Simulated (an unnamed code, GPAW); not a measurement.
# Work function of a 11-layer slab of Pt(110) at several levels

Aim: the work function of both faces of a 11-layer slab of Pt(110), and its spread over functionals and bases.

Calculated with GPAW 26.7.0 and the unnamed code; unnamed-code plane waves; slab in vacuum with a dipole correction, relaxation; PAW set soft_1, in the first sound run; inputs show where later runs differ.

## 1. Starting point

The cell holds 11 atoms: 11 Pt. Its edges and angles: a = 3.920 Å, b = 2.772 Å, c = 27.859 Å, α = 90.0°, β = 90.0°, γ = 90.0°. Vacuum lies along c.

## 2. Relaxing the atoms

Forces are removed first; all later runs use this geometry. The lowest 5 atoms are held at bulk positions and keep their forces.

input.yaml

```yaml
crystal:
  lattice:
    - [3.92, 0.0, 0.0]
    - [0.0, 2.7718585823, 0.0]
    - [0.0, 0.0, 27.8592929113]
  atoms:
    - { symbol: Pt, position: [0.0, 0.0, 0.2512626585] }
    - { symbol: Pt, position: [0.5, 0.5, 0.3010101268] }
    - { symbol: Pt, position: [0.0, 0.0, 0.3507575951] }
    - { symbol: Pt, position: [0.5, 0.5, 0.4005050634] }
    - { symbol: Pt, position: [0.0, 0.0, 0.4502525317] }
    - { symbol: Pt, position: [0.5, 0.5, 0.5] }
    - { symbol: Pt, position: [0.0, 0.0, 0.5497474683] }
    - { symbol: Pt, position: [0.5, 0.5, 0.5994949366] }
    - { symbol: Pt, position: [0.0, 0.0, 0.6492424049] }
    - { symbol: Pt, position: [0.5, 0.5, 0.6989898732] }
    - { symbol: Pt, position: [0.0, 0.0, 0.7487373415] }
kpoints:
  mp_grid: { grid: [8, 11, 1] }
hamiltonian:
  xc: pbe
  pseudopotentials: { kind: paw, paw: { folder: soft_1 } }
scf:
  occupations: { method: fermi_dirac, width: 0.1 }
efield:
  axis: 3
  dipole_correction: true
  ramp_width: 0.05
relax:
  f_tol: 0.02
  max_steps: 60
  constraints: [{ sites: [0, 1, 2, 3, 4] }]
output:
  write_potential: true
  write_density: true
  volumetric_format: npy
```

Started as:

```
$ dft run input.yaml --threads 4 --pin off --max-ram 8192MiB --backend cpu --events-out ev --progress --plain --runs-dir out
```

Numbers of over 12 decimals in the logs are rounded to 6 here.

Log:

```text
Engine: dft, aarch64-unknown-linux-gnu
Pseudopotentials: kind: paw
Pseudopotential: Pt, paw, valence charge 18, recommended cutoff 420 eV (normal), soft_1/Pt.paw
Functional definition: PBE
  parameter kappa = 0.804
  parameter beta = 0.066725
  exchange = pbe_x(kappa = kappa, mu = beta*pi^2/3)
  correlation = pbe_c(beta = beta)
Crystal: 11 atoms, lattice volume = 302.710 Å³
Basis set: ecut = 420 eV, 5917 PW (Γ), exchange–correlation on 54×40×384 points (8 copies of the dense FFT grid, shifted against one another)
Bands: 119, of which v1, the nominal top of the filled ones, is band 99 counted from 1 (98 counted from 0)
Symmetry: 4 space group operations
k-points: 30 of 88
Non-local potential: Pt, projectors of the file, l = 0: 3, l = 1: 2, l = 2: 2, l = 3: 1
PAW form: soft (Blöchl's): semilocal exchange-correlation on the pseudo side does not see the compensation charge
PAW one-centre angular grid: Pt, 590 points (default); XC on 64 Gauss nodes
Initial density: superposition of atomic densities (neutral atoms: chi_scale 0, normalization atom)
Initial wavefunctions: pseudopotential atomic-orbital guess
Functional: x = pbe(κ = 0.804, μ = 0.219515), c = pbe(β = 0.066725)
SCF iter   1: F=—  HF=-137773.079840 eV  |F-HF|=—  |Δ(HF+E_count)|=         —  Δρ=6.67e-2  dr2=2.73e1  ethr=3.10e-3  p=0.000 e·Å  D=2.30e-13 V/Å  ΔV_dip=-0.00 eV  dr2_dipole=9.27e-7  V_vac-E_F(+/−)=4.61/4.61 eV  ⟨swp⟩=6.7  Hψ=13511  notcnv=0  defer=37
efield: sawtooth ramp at fractional position 0.9750 (placed from the atoms, in the widest stretch of the axis that holds none; the zero of the levels goes with the place), width 0.0500; the density the first Hamiltonian is built on has a dipole p = 0.000 e·Å; the dipole correction subtracts the counter field D = 2.30e-13 V/Å, which shifts the + side's vacuum level by -0.00 eV against the − side's; the planar-averaged density in the ramp window peaks in size at 3.8e-6 e/Å³
preconditioner: auto → LDOS  [metal: Δε(μ)=0.007 eV  Ē_g=7.627 eV  σ=0.100 eV  W_gap=0.02  n_scr=78 (ndim 8)  ℏωp=22.4 eV  f_vac=0.410  D(μ)=17.71/eV (n_scr^D=190)  β→1.0]
SCF iter   2: F=—  HF=-137772.469298 eV  |F-HF|=—  |Δ(HF+E_count)|=   6.11e-1  Δρ=5.53e-2  dr2=9.83e0  ethr=3.10e-3  p=0.000 e·Å  D=2.15e-6 V/Å  ΔV_dip=-0.00 eV  dr2_dipole=1.54e-6  V_vac-E_F(+/−)=5.30/5.30 eV  ⟨swp⟩=3.0  Hψ=9090  notcnv=0  defer=174
SCF iter   3: F=—  HF=-137769.461289 eV  |F-HF|=—  |Δ(HF+E_count)|=    3.01e0  Δρ=1.24e-2  dr2=1.27e0  ethr=3.10e-3  p=0.000 e·Å  D=1.88e-6 V/Å  ΔV_dip=-0.00 eV  dr2_dipole=6.84e-8  V_vac-E_F(+/−)=5.28/5.28 eV  ⟨swp⟩=2.1  Hψ=6878  notcnv=0  defer=200
SCF iter   4: F=—  HF=-137769.321065 eV  |F-HF|=—  |Δ(HF+E_count)|=   1.40e-1  Δρ=2.61e-3  dr2=1.06e-1  ethr=6.43e-4  p=0.000 e·Å  D=7.95e-6 V/Å  ΔV_dip=-0.00 eV  dr2_dipole=8.65e-10  V_vac-E_F(+/−)=5.28/5.28 eV  ⟨swp⟩=2.5  Hψ=5791  notcnv=0  defer=187
SCF iter   5: F=—  HF=-137769.314474 eV  |F-HF|=—  |Δ(HF+E_count)|=   6.59e-3  Δρ=1.57e-3  dr2=2.19e-2  ethr=5.36e-5  p=0.000 e·Å  D=4.58e-6 V/Å  ΔV_dip=-0.00 eV  dr2_dipole=4.37e-9  V_vac-E_F(+/−)=5.34/5.34 eV  ⟨swp⟩=2.0  Hψ=5135  notcnv=0  defer=187
SCF iter   6: F=—  HF=-137769.313638 eV  |F-HF|=—  |Δ(HF+E_count)|=   8.36e-4  Δρ=6.90e-4  dr2=5.30e-3  ethr=1.11e-5  p=-0.000 e·Å  D=-5.01e-7 V/Å  ΔV_dip=0.00 eV  dr2_dipole=1.53e-9  V_vac-E_F(+/−)=5.33/5.33 eV  ⟨swp⟩=2.0  Hψ=4683  notcnv=0  defer=187
SCF iter   7: F=—  HF=-137769.313754 eV  |F-HF|=—  |Δ(HF+E_count)|=   1.16e-4  Δρ=3.08e-4  dr2=7.32e-4  ethr=2.68e-6  p=-0.000 e·Å  D=-1.02e-6 V/Å  ΔV_dip=0.00 eV  dr2_dipole=1.87e-9  V_vac-E_F(+/−)=5.33/5.33 eV  ⟨swp⟩=1.9  Hψ=4554  notcnv=0  defer=187
SCF iter   8: F=—  HF=-137769.313719 eV  |F-HF|=—  |Δ(HF+E_count)|=   3.53e-5  Δρ=8.74e-5  dr2=6.14e-5  ethr=3.70e-7  p=-0.000 e·Å  D=-5.29e-7 V/Å  ΔV_dip=0.00 eV  dr2_dipole=8.12e-11  V_vac-E_F(+/−)=5.33/5.33 eV  ⟨swp⟩=2.0  Hψ=4733  notcnv=0  defer=187
SCF iter   9: F=—  HF=-137769.313718 eV  |F-HF|=—  |Δ(HF+E_count)|=   1.40e-6  Δρ=4.40e-5  dr2=1.52e-5  ethr=5.05e-9  p=-0.000 e·Å  D=-1.57e-7 V/Å  ΔV_dip=0.00 eV  dr2_dipole=1.22e-12  V_vac-E_F(+/−)=5.33/5.33 eV  ⟨swp⟩=12.6  Hψ=31101  notcnv=0
SCF iter  10: F=-137769.313713 eV  HF=-137769.313718 eV  |F-HF|=4.25e-6  |Δ(HF+E_count)|=   4.19e-8  Δρ=1.80e-5  dr2=4.60e-6  ethr=5.05e-9  p=0.000 e·Å  D=1.26e-8 V/Å  ΔV_dip=-0.00 eV  dr2_dipole=4.78e-12  V_vac-E_F(+/−)=5.33/5.33 eV  ⟨swp⟩=11.4  Hψ=28686  notcnv=0
SCF 1 converged in 10 iterations: F = -137769.313713 eV  dr2 = 4.60e-6
  greatest PAW one-centre occupation: 1.000 electrons in one spin orbital (limit 2), on the Pt atom at site 6 (counted from 0), in its partial waves of l = 0
relax step   1: F+E_penalty+E_count = -137769.31371350 eV  Δ(F+E_penalty+E_count) = +0.000e0 eV  max|allowed force component| = 1.106e0 eV/Å  Δτ_max = 0.0000 Å  (10 SCF iters, dr2 threshold 1.00e-5 eV, accepted)
Initial density: handed on by an earlier stage of this run
Initial wavefunctions: those handed on with the density
iter 1 solved again at ethr=7.40e-4 eV; its pass at ethr=3.10e-3 eV (dr2=1.46e0 eV) is discarded
SCF iter   1: F=—  HF=-137769.444079 eV  |F-HF|=—  |Δ(HF+E_count)|=         —  Δρ=9.02e-3  dr2=1.29e0  ethr=7.40e-4  p=-0.000 e·Å  D=-2.63e-6 V/Å  ΔV_dip=0.00 eV  dr2_dipole=5.17e-1  V_vac-E_F(+/−)=5.33/5.33 eV  ⟨swp⟩=1.2  Hψ=12079  notcnv=0  defer=176
efield: sawtooth ramp at fractional position 0.9750 (handed on by an earlier solve), width 0.0500; the density the first Hamiltonian is built on has a dipole p = -0.000 e·Å; the dipole correction subtracts the counter field D = -2.63e-6 V/Å, which shifts the + side's vacuum level by +0.00 eV against the − side's; the planar-averaged density in the ramp window peaks in size at 1.0e-5 e/Å³
preconditioner: auto → LDOS  [metal: Δε(μ)=0.014 eV  Ē_g=7.711 eV  σ=0.100 eV  W_gap=0.03  n_scr=78 (ndim 8)  ℏωp=22.4 eV  f_vac=0.408  D(μ)=20.17/eV (n_scr^D=228)  β→1.0]
SCF iter   2: F=—  HF=-137769.427643 eV  |F-HF|=—  |Δ(HF+E_count)|=   1.64e-2  Δρ=3.26e-3  dr2=4.88e-2  ethr=6.54e-4  p=-0.000 e·Å  D=-1.89e-4 V/Å  ΔV_dip=0.01 eV  dr2_dipole=2.86e-3  V_vac-E_F(+/−)=5.34/5.33 eV  ⟨swp⟩=2.0  Hψ=4986  notcnv=0  defer=176
SCF iter   3: F=—  HF=-137769.416991 eV  |F-HF|=—  |Δ(HF+E_count)|=   1.07e-2  Δρ=1.58e-3  dr2=4.41e-2  ethr=2.46e-5  p=0.000 e·Å  D=8.82e-5 V/Å  ΔV_dip=-0.00 eV  dr2_dipole=8.23e-3  V_vac-E_F(+/−)=5.33/5.33 eV  ⟨swp⟩=2.9  Hψ=7575  notcnv=0  defer=177
[...]
SCF iter   5: F=—  HF=-137769.437464 eV  |F-HF|=—  |Δ(HF+E_count)|=   2.46e-4  Δρ=3.84e-4  dr2=1.28e-3  ethr=5.28e-7  p=-0.002 e·Å  D=-1.18e-3 V/Å  ΔV_dip=0.03 eV  dr2_dipole=1.43e-4  V_vac-E_F(+/−)=5.36/5.32 eV  ⟨swp⟩=2.3  Hψ=6182  notcnv=0  defer=182
SCF iter   6: F=—  HF=-137769.437374 eV  |F-HF|=—  |Δ(HF+E_count)|=   8.98e-5  Δρ=1.17e-4  dr2=1.42e-4  ethr=1.82e-7  p=-0.002 e·Å  D=-1.17e-3 V/Å  ΔV_dip=0.03 eV  dr2_dipole=2.03e-6  V_vac-E_F(+/−)=5.36/5.32 eV  ⟨swp⟩=2.0  Hψ=5057  notcnv=0  defer=182
SCF iter   7: F=—  HF=-137769.437360 eV  |F-HF|=—  |Δ(HF+E_count)|=   1.47e-5  Δρ=4.78e-5  dr2=1.52e-5  ethr=2.02e-8  p=-0.002 e·Å  D=-1.17e-3 V/Å  ΔV_dip=0.03 eV  dr2_dipole=3.53e-7  V_vac-E_F(+/−)=5.36/5.32 eV  ⟨swp⟩=2.9  Hψ=6312  notcnv=0  defer=182
SCF iter   8: F=-137769.437354 eV  HF=-137769.437359 eV  |F-HF|=5.33e-6  |Δ(HF+E_count)|=   1.91e-7  Δρ=1.62e-5  dr2=4.78e-6  ethr=6.94e-10  p=-0.002 e·Å  D=-1.14e-3 V/Å  ΔV_dip=0.03 eV  dr2_dipole=1.01e-6  V_vac-E_F(+/−)=5.36/5.32 eV  ⟨swp⟩=11.9  Hψ=29253  notcnv=0
SCF 3 converged in 8 iterations: F = -137769.437354 eV  dr2 = 4.78e-6
relax step   3: F+E_penalty+E_count = -137769.43735402 eV  Δ(F+E_penalty+E_count) = -2.510e-2 eV  max|allowed force component| = 3.531e-2 eV/Å  Δτ_max = 0.1447 Å  (8 SCF iters, dr2 threshold 4.88e-6 eV, accepted)
SCF iter   1: F=—  HF=-137769.437012 eV  |F-HF|=—  |Δ(HF+E_count)|=         —  Δρ=2.26e-4  dr2=1.96e-4  ethr=1.87e-6  p=-0.002 e·Å  D=-1.14e-3 V/Å  ΔV_dip=0.03 eV  dr2_dipole=3.17e-5  V_vac-E_F(+/−)=5.36/5.32 eV  ⟨swp⟩=2.3  Hψ=6174  notcnv=0  defer=178
efield: sawtooth ramp at fractional position 0.9750 (handed on by an earlier solve), width 0.0500; the density the first Hamiltonian is built on has a dipole p = -0.002 e·Å; the dipole correction subtracts the counter field D = -1.14e-3 V/Å, which shifts the + side's vacuum level by +0.03 eV against the − side's; the planar-averaged density in the ramp window peaks in size at 1.1e-5 e/Å³
preconditioner: auto → LDOS  [metal: Δε(μ)=0.004 eV  Ē_g=7.634 eV  σ=0.100 eV  W_gap=0.01  n_scr=78 (ndim 8)  ℏωp=22.4 eV  f_vac=0.403  D(μ)=20.38/eV (n_scr^D=232)  β→1.0]
SCF iter   2: F=—  HF=-137769.437003 eV  |F-HF|=—  |Δ(HF+E_count)|=   9.62e-6  Δρ=8.52e-5  dr2=5.97e-5  ethr=9.90e-8  p=-0.002 e·Å  D=-1.12e-3 V/Å  ΔV_dip=0.03 eV  dr2_dipole=2.07e-5  V_vac-E_F(+/−)=5.35/5.32 eV  ⟨swp⟩=2.1  Hψ=5868  notcnv=0  defer=179
SCF iter   3: F=—  HF=-137769.437467 eV  |F-HF|=—  |Δ(HF+E_count)|=   4.64e-4  Δρ=3.59e-5  dr2=1.45e-5  ethr=3.01e-8  p=-0.002 e·Å  D=-1.07e-3 V/Å  ΔV_dip=0.03 eV  dr2_dipole=1.10e-7  V_vac-E_F(+/−)=5.35/5.32 eV  ⟨swp⟩=2.0  Hψ=5177  notcnv=0  defer=179
SCF iter   4: F=—  HF=-137769.437466 eV  |F-HF|=—  |Δ(HF+E_count)|=   1.50e-6  Δρ=1.70e-5  dr2=2.70e-6  ethr=7.33e-9  p=-0.002 e·Å  D=-1.08e-3 V/Å  ΔV_dip=0.03 eV  dr2_dipole=2.07e-7  V_vac-E_F(+/−)=5.35/5.32 eV  ⟨swp⟩=2.1  Hψ=5108  notcnv=0  defer=179
SCF iter   5: F=—  HF=-137769.437465 eV  |F-HF|=—  |Δ(HF+E_count)|=   1.55e-7  Δρ=7.70e-6  dr2=8.56e-7  ethr=1.37e-9  p=-0.002 e·Å  D=-1.08e-3 V/Å  ΔV_dip=0.03 eV  dr2_dipole=4.65e-8  V_vac-E_F(+/−)=5.35/5.32 eV  ⟨swp⟩=1.6  Hψ=3919  notcnv=0  defer=179
SCF iter   6: F=-137769.437465 eV  HF=-137769.437465 eV  |F-HF|=4.42e-8  |Δ(HF+E_count)|=   3.23e-8  Δρ=2.25e-6  dr2=5.10e-8  ethr=5.05e-11  p=-0.002 e·Å  D=-1.08e-3 V/Å  ΔV_dip=0.03 eV  dr2_dipole=1.58e-9  V_vac-E_F(+/−)=5.35/5.32 eV  ⟨swp⟩=9.7  Hψ=27334  notcnv=0
SCF 4 converged in 6 iterations: F = -137769.437465 eV  dr2 = 5.10e-8
relax step   4: F+E_penalty+E_count = -137769.43746538 eV  Δ(F+E_penalty+E_count) = -1.114e-4 eV  max|allowed force component| = 3.110e-3 eV/Å  Δτ_max = 0.0043 Å  (6 SCF iters, accepted)
NSCF: frozen V_eff on 30 k-points
the band table was solved once a step of the walk had ended and its energy, with any forces and stress, was formed, with the checks that follow a solve (17636 applications of the Hamiltonian). They found nothing against the state; the energy, forces and stress were not computed again (output.eigenvalues in the input reference)
WARN: The output density's exchange-correlation potential varies sharply where the density is thin. Do not read a vacuum level from v_tot or v_xc, or from such a field of the output density. On a cell that repeats whose density bears no net charge and no dipole along the vacuum's axis use v_es (v_loc + v_h of the components); under efield.dipole_correction with no amplitude use v_es + v_field, which holds any externa [...]
SCF converged after 6 iterations
Free energy (F): -137769.437465 eV
Harris-Foulkes:  -137769.437465 eV  (|F-HF|=4.42e-8)
Internal energy: -137768.787149 eV  (E = F + TS)
E sigma→0 (E₀):  -137769.112307 eV
Entropy (-TS):   -0.650317 eV (-59.120 meV/atom)
Fermi energy:    10.356368 eV
Dipole field:    D = -0.001121 V/Å  (p = -0.001875 e·Å, saw-weighted, corrected)
Work function:   Φ+ = 5.3546 eV   Φ− = 5.3233 eV
Levels:          The Fermi level and band energies are counted from a zero that moves with the ramp; work functions are not
--- Per-component energies (eV) ---
  E_band       = -3943.723237
  E_kinetic    = 6560.626776
  E_local      = -313663.566852  (includes V_loc(G=0)·N_el)
  E_nonlocal   = 2242.727297
  E_hartree    = 153693.752552
  E_xc         = -2550.905405
  E_vxc        = -2978.595795  (∫ρ·V_xc dr)
  E_paw        = -104322.237264  (= ΣΔE_a)
  E_vpaw       = -3492.461931  (= ΣTr[D̂ρ^β])
  E_aug_tail   = 0.012386  (compensation charges beyond the density's cutoff)
  E_efield     = 0.000001  (sawtooth field / dipole correction)
  E_vefield    = 0.018778  (∫n·V_field dr)
  E_ewald      = 120270.803360
  E_smearing   = -0.650317  (= −TS)
  E_closure    = 0.000000  (closes the sum)
  Σ components = -137769.437465   (vs F -137769.437465, Δ=0.00e0)
--- Forces (eV/Å), atoms counted from 1 ---
  atom   1  Pt     0.00000000     0.00000000     0.39517543
  atom   2  Pt     0.00000000     0.00000000    -1.11336284
  atom   3  Pt     0.00000000     0.00000000    -0.06035384
  atom   4  Pt     0.00000000     0.00000000     0.32906572
  atom   5  Pt     0.00000000     0.00000000     0.44943621
  atom   6  Pt     0.00000000     0.00000000    -0.00039349
  atom   7  Pt     0.00000000     0.00000000     0.00310952
  atom   8  Pt     0.00000000     0.00000000     0.00001270
  atom   9  Pt     0.00000000     0.00000000    -0.00191512
  atom  10  Pt     0.00000000     0.00000000    -0.00068602
  atom  11  Pt     0.00000000     0.00000000    -0.00001739
  max |Σ_I F_I| component: 7.09e-5 eV/Å
--- Band table (eV; the first three rows and the last of 30) ---
  k-point 0: bands = [... 95 lower, 9.6561, 10.0563, 10.0788, 10.1401, 10.3067, 10.4389, 10.4616, 10.7350, ... 16 higher]
  k-point 1: bands = [... 95 lower, 9.7348, 9.8916, 10.0228, 10.1039, 10.2359, 10.2500, 10.3756, 10.6931, ... 16 higher]
  k-point 2: bands = [... 95 lower, 9.6756, 9.7438, 9.9193, 9.9382, 10.3316, 10.3730, 10.6765, 10.7211, ... 16 higher]
  k-point 29: bands = [... 95 lower, 10.3790, 10.4205, 10.5773, 10.6376, 10.9568, 11.1027, 12.2381, 12.4261, ... 16 higher]
--- Relaxed structure (4 steps of the walk, 4 accepted, 0 SCFs on fresh bases) ---
  F+E_penalty+E_count = -137769.43746538 eV   max|allowed force component| = 3.110e-3 eV/Å
  atoms:
    - { symbol: Pt, position: [0.0, 0.0, 0.2512626585] }
    - { symbol: Pt, position: [0.5, 0.5, 0.3010101268] }
    - { symbol: Pt, position: [0.0, 0.0, 0.3507575951] }
    - { symbol: Pt, position: [0.5, 0.5, 0.400505] }
    - { symbol: Pt, position: [0.0, 0.0, 0.4502525317] }
    - { symbol: Pt, position: [0.5, 0.5, 0.502141] }
    - { symbol: Pt, position: [0.0, 0.0, 0.553265] }
    - { symbol: Pt, position: [0.5, 0.5, 0.604541] }
    - { symbol: Pt, position: [0.0, 0.0, 0.655346] }
    - { symbol: Pt, position: [0.5, 0.5, 0.709812] }
    - { symbol: Pt, position: [0.0, 0.0, 0.754514] }
```

The job ended after 4.4 min (4 threads of Arm Neoverse N1, shared host; peak memory 1.4 GiB).

Relaxation path:

```tsv
step	energy less that of the first step (eV)	largest force component (eV/Å)
1	0.0000	1.1061
2	-0.0985	0.2794
3	-0.1236	0.0353
4	-0.1238	0.0031
```

The run keeps the 4 symmetry operations that it works with, so distortions that break them were not tested.

The atoms that moved most (Å):

```tsv
atom	dx	dy	dz	length
Pt10	0.000	0.000	0.302	0.302
Pt9	0.000	0.000	0.170	0.170
Pt11	0.000	0.000	0.161	0.161
Pt8	0.000	0.000	0.141	0.141
Pt7	0.000	0.000	0.098	0.098
Pt6	0.000	0.000	0.060	0.060
```

Final coordinates:

```
Pt
1.0
     3.92000    0.00000    0.00000
     0.00000    2.77186    0.00000
     0.00000    0.00000   27.85929
Pt
11
Direct
  0.00000 0.00000 0.25126
  0.50000 0.50000 0.30101
  0.00000 0.00000 0.35076
  0.50000 0.50000 0.40051
  0.00000 0.00000 0.45025
  0.50000 0.50000 0.50214
  0.00000 0.00000 0.55327
  0.50000 0.50000 0.60454
  0.00000 0.00000 0.65535
  0.50000 0.50000 0.70981
  0.00000 0.00000 0.75451
```

Numbers from this step:

| Item | Value |
| --- | --- |
| free energy | -137769.4375 eV |
| smearing term TS | 0.6503 eV |
| symmetry operations | 4 |
| upper work function | 5.355 eV |
| lower work function | 5.323 eV |
| dipole along the normal | -0.001875 e·Å |
| dipole field | -0.001121 V/Å |
| vacuum level above | 15.71 eV |
| vacuum level below | 15.68 eV |

The electrostatic potential energy of an electron (with the applied field's), less the Fermi level, planar mean oscillates, so the rows of the table below give means over windows of 1.45 Å about each position, cut where the curve ends. Its maxima inside the range that stand out by 2 % of the span (Å: eV): 7.7: -9.91, 9.1: -10.5, 10.4: -10.5, 11.9: -10.5, 13.2: -9.24, 14.7: -9.61, 16.1: -9.49, 17.6: -9.74, 19.0: -7.70, 20.6: -12.9. Its minima: 7.1: -12.7, 8.4: -13.7, 9.7: -13.8, 11.2: -13.8, 12.5: -13.6, 13.9: -13.5, 15.4: -13.6, 16.8: -13.6, 18.3: -13.4, 19.9: -13.9, 20.9: -13.4.

Electrostatic potential energy of an electron (with the applied field's), less the Fermi level, planar mean against z; means over each step:

```tsv
z (Å)	electrostatic potential energy of an electron (with the applied field's), less the Fermi level, planar mean (eV)
0.72	5.33
2.17	5.32
3.62	5.32
5.07	4.93
6.52	-5.88
7.97	-11.8
9.42	-12.2
10.87	-12.2
12.32	-11.9
13.77	-11.5
15.22	-11.6
16.67	-11.6
18.12	-11.4
19.57	-11.5
21.02	-10.9
22.47	3.76
23.92	5.33
25.37	5.35
26.82	5.35
```

The valence density, planar mean oscillates, so the rows of the table below give means over windows of 1.45 Å about each position, cut where the curve ends. Its maxima inside the range that stand out by 2 % of the span (Å: e/Å³): 7.0: 1.46, 8.4: 1.52, 9.7: 1.52, 11.2: 1.52, 12.5: 1.51, 13.9: 1.50, 15.4: 1.51, 16.8: 1.52, 18.3: 1.50, 19.7: 1.52, 21.0: 1.48. Its minima: 7.7: 0.835, 9.1: 0.847, 10.4: 0.830, 11.9: 0.839, 13.2: 0.762, 14.7: 0.783, 16.1: 0.770, 17.6: 0.786, 19.0: 0.655, 20.5: 1.08.

The valence density, planar mean by z; means over each step:

```tsv
z (Å)	valence density, planar mean (e/Å³)
2.17	6.2e-6
3.62	3.1e-4
5.07	0.0174
6.52	0.807
7.97	1.20
9.42	1.19
10.87	1.19
12.32	1.18
13.77	1.15
15.22	1.16
16.67	1.16
18.12	1.15
19.57	1.15
21.02	1.14
22.47	0.0774
23.92	0.00111
25.37	2.2e-5
```

The relaxation lowered the energy of the cell by 0.124 eV.

[end of part 1 of 3]

[Logs are printed without paths, hosts, clocks, repeated set-up lines and the standing remarks that a program may print on its own settings, such as how far it seeks lower states.]

[Hosts, paths, dates, database ids (printed as entryN), source tags and the programs' standing remarks are cut or masked in the printed files.]
